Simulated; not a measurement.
# SbAs (model cell, started as CsCl type): phonon inputs changed

Wanted: the effect of changed and faulty phonon settings on SbAs (model cell, started as CsCl type).

Main program and level: unnamed code; DFT PBEsol, scalar-relativistic, plane waves, PAW.

Most raw output is cut from this account.

The structure was built from a prototype and need not be the compound's stable phase.

### Step 1. Starting point

Symmetry: Pm-3m, No. 221, cubic system. Conventional cell: a = 3.525 Å, b = 3.525 Å, c = 3.525 Å, α = 90.00°, β = 90.00°, γ = 90.00°. Nearest to Sb lie 8 As at 3.05 Å. As has 8 Sb at 3.05 Å nearest. Farther neighbours are not listed.

### Step 2. Phonons on a q mesh

The cell comes from relaxations at this level that are not shown. Stability and thermal properties need the whole zone. Linear response on a 4×4×4 q mesh gives force constants as far as a supercell of that size would.

input.yaml

```yaml
crystal:
  lattice:
    - [3.5245974121, 0.0, 0.0]
    - [0.0, 3.5245974121, 0.0]
    - [0.0, 0.0, 3.5245974121]
  atoms:
    - { symbol: Sb, position: [0.0, 0.0, 0.0] }
    - { symbol: As, position: [0.5, 0.5, 0.5] }
kpoints:
  mp_grid: { grid: [12, 12, 12] }
hamiltonian:
  xc: pbesol
scf:
  occupations: { method: methfessel_paxton, width: 0.15 }
output:
  eigenvalues: true
phonons:
  method: dfpt
  qmesh: [4, 4, 4]
  temperatures: { t_max: 1000, t_step: 50 }
  qpath:
    path:
      - [[0.0, 0.0, 0.0], [0.0, 0.5, 0.0], [0.5, 0.5, 0.0], [0.0, 0.0, 0.0], [0.5, 0.5, 0.5], [0.0, 0.5, 0.0]]
      - [[0.5, 0.5, 0.5], [0.5, 0.5, 0.0]]
    npoints: 10
```

Run with:

```bash
> dft run input.yaml --threads 4 --pin off --max-ram 7168MiB --backend cpu --events-out ev --progress --plain --runs-dir out
```

The job ended after 7.6 min (4 threads of Intel Xeon 6975P-C (Granite Rapids), shared host; peak memory 2.4 GiB).

Numbers from this step:

| Quantity | Value |
| --- | --- |
| volume per atom | 21.89 Å³ |
| gap on the k-mesh | 0 eV |
| sum-rule residual before enforcement | 7.35e-5 eV/Å² |
| lowest frequency on the path | -100.3 cm⁻¹ |
| point group | m-3m |
| highest frequency on the path or at a solved wavevector | 124 cm⁻¹ |
| highest optical mode at the zone centre (no LO-TO term) | 22.26 cm⁻¹ |
| lowest optical zone-centre mode | 22.26 cm⁻¹ |
| lowest mode on the q mesh (acoustic modes at Γ apart) | -100.3 cm⁻¹ |

Frequencies (cm⁻¹) solved at each irreducible wavevector; negative means imaginary. Frequencies by wavevector, by row:

```tsv
q in reciprocal lattice units	star	mode 1	mode 2	mode 3	mode 4	mode 5	mode 6
0 0 0	1	0	0	0	22.3	22.3	22.3
0 0 0.25	6	-18.4	-18.4	40	40	51.1	81.3
0 0 -0.5	3	34.5	34.5	49.6	49.6	116.9	122.8
0 0.25 0.25	12	-36.1	-24.3	32.7	45.2	48.1	106.8
0 0.25 -0.5	12	-67.7	-34.5	53.8	55.6	96.4	101.3
0 -0.5 -0.5	3	-100.3	-72.2	49.8	49.8	77.7	77.7
0.25 0.25 0.25	8	38	64	64	66.2	78	78
0.25 0.25 -0.5	12	35.5	46.8	75.2	90.6	94.4	96.3
0.25 -0.5 -0.5	6	44.1	57.6	72.2	72.2	81.7	81.7
-0.5 -0.5 -0.5	1	100	100	100	124	124	124
```

Symmetry leaves 10 wavevectors to solve. The lowest mode among them, the acoustic zeros apart, lies at q = (0, -0.5, -0.5) and is imaginary, 100.3i cm⁻¹, so the energy falls along it.

### Step 3. Test: a typed displacement of 0.002 Å

The change under test: a typed displacement of 0.002 Å. A short step drowns in force noise and a long one picks up anharmonic terms. Against the base run the input also has finite displacements, to which this key belongs, in place of linear response, in a 2×2×2 supercell.

Changes to input.yaml since step 2:

```diff
@@ -17,4 +17,4 @@
 phonons:
-  method: dfpt
-  qmesh: [4, 4, 4]
+  method: fd
+  supercell: [2, 2, 2]
   temperatures: { t_max: 1000, t_step: 50 }
@@ -25 +25,2 @@
     npoints: 10
+  amplitude: 0.002
```

Run time: 70 s. Hardware: 4 threads; peak memory 2.3 GiB; 4.5 min of CPU time.

Numbers from this step:

- atoms in the supercell: 16
- sum-rule residual before enforcement: 4.82e-5 eV/Å²
- highest optical mode at the zone centre (no LO-TO term): 22.24 cm⁻¹
- lowest optical zone-centre mode: 22.24 cm⁻¹

Patterns of degenerate modes are one choice out of their space. Modes at Γ, with each element's share of the kinetic energy:

```tsv
mode	frequency (cm⁻¹)	symmetry	Sb %	As %
1	0.0	acoustic	62	38
2	0.0	acoustic	62	38
3	0.0	acoustic	62	38
4	22.2	T1u	38	62
5	22.2	T1u	38	62
6	22.2	T1u	38	62
```

Displacements in mode 4 (22.2 cm⁻¹), the largest set to 1:
```
Sb1  0.00  0.07 -0.62
As2  0.00 -0.12  1.00
```

With finite displacements and a typed displacement of 0.002 Å in place of linear response, the modes at Γ move by less than 0.1 cm⁻¹.

### Step 4. Test: a typed displacement of 0.08 Å

The change under test: a typed displacement of 0.08 Å. A short step drowns in force noise and a long one picks up anharmonic terms. Against the base run the input also has finite displacements, to which this key belongs, in place of linear response, in a 2×2×2 supercell.

Changes to input.yaml since step 3:

```diff
@@ -25,2 +25,2 @@
     npoints: 10
-  amplitude: 0.002
+  amplitude: 0.08
```

Wall time 4.2 min (4 threads); peak memory 2.3 GiB.

Numbers from this step:

* sum-rule residual before enforcement: 4.36e-5 eV/Å²
* lowest frequency on the path: -100.2 cm⁻¹
* highest optical mode at the zone centre (no LO-TO term): 22.32 cm⁻¹
* lowest optical zone-centre mode: 22.32 cm⁻¹

Patterns of degenerate modes are one choice out of their space. Modes at Γ, with each element's share of the kinetic energy:

```tsv
mode	frequency (cm⁻¹)	symmetry	Sb %	As %
1	0.0	acoustic	62	38
2	0.0	acoustic	62	38
3	0.0	acoustic	62	38
4	22.3	T1u	38	62
5	22.3	T1u	38	62
6	22.3	T1u	38	62
```

With finite displacements and a typed displacement of 0.08 Å in place of linear response, the modes at Γ move by up to 0.1 cm⁻¹. The program judged the typed step too long and went on with 0.01 Å, as its log says.

### Step 5. Test: a smaller cell

The change under test: a smaller cell. A smaller cell should stiffen most modes. Against the base run the input also has a 2×2×2 q mesh and a cap on SCF iterations.

Changes to input.yaml since step 4:

```diff
@@ -2,5 +2,5 @@
   lattice:
-    - [3.5245974121, 0.0, 0.0]
-    - [0.0, 3.5245974121, 0.0]
-    - [0.0, 0.0, 3.5245974121]
+    - [3.3483675415, 0.0, 0.0]
+    - [0.0, 3.3483675415, 0.0]
+    - [0.0, 0.0, 3.3483675415]
   atoms:
@@ -14,2 +14,3 @@
   occupations: { method: methfessel_paxton, width: 0.15 }
+  max_iter: 70
 output:
@@ -17,4 +18,4 @@
 phonons:
-  method: fd
-  supercell: [2, 2, 2]
+  method: dfpt
+  qmesh: [2, 2, 2]
   temperatures: { t_max: 1000, t_step: 50 }
@@ -25,2 +26 @@
     npoints: 10
-  amplitude: 0.08
```

Elapsed: 27 s, on 4 threads; peak memory 1 GiB.

The run finished. A setting was moved off its sound value on purpose, so it serves as a test and not as the result.

The fault put into the input: a cell 5 % too short on each side.

### Step 6. Outcome

```json
{
  "highest optical mode at the zone centre (no LO-TO term), base": "22.3 cm⁻¹",
  "lowest optical zone-centre mode, base": "22.3 cm⁻¹",
  "highest optical mode at the zone centre (no LO-TO term), a typed displacement of 0.002 Å": "22.2 cm⁻¹",
  "lowest optical zone-centre mode, a typed displacement of 0.002 Å": "22.2 cm⁻¹",
  "highest optical mode at the zone centre (no LO-TO term), a typed displacement of 0.08 Å": "22.3 cm⁻¹",
  "lowest optical zone-centre mode, a typed displacement of 0.08 Å": "22.3 cm⁻¹"
}
```

In words: Of the tests that ran, the largest move (99.9 cm⁻¹) comes with a smaller cell. With finite displacements and a typed displacement of 0.002 Å in place of linear response, the modes at Γ move by less than 0.1 cm⁻¹. With finite displacements and a typed displacement of 0.08 Å in place of linear response, the modes at Γ move by up to 0.1 cm⁻¹. The program judged the typed step too long and went on with 0.01 Å, as its log says. With a smaller cell the modes at Γ move by up to 99.9 cm⁻¹, and the result is not to be trusted. The base run itself has imaginary modes: it ran to its end, but the structure is not a minimum. With no gap, or one that is small against the smearing, the frequencies hang on the k mesh and the smearing, most of all near Kohn anomalies. Spin-orbit coupling is left out, which can matter for the heavy elements here. A phonon run warned that its eigensolver left some bands unconverged in a pass. The starting cell was built on a prototype and not taken from a measurement, so the phase need not exist. These are harmonic frequencies at zero temperature: anharmonic shifts, linewidths and thermal expansion are left out.

[Logs are printed without paths, hosts, clocks, repeated set-up lines and the standing remarks that a program may print on its own settings, such as how far it seeks lower states.]

[Hosts, paths, dates, database ids (printed as entryN), source tags and the programs' standing remarks are cut or masked in the printed files.]
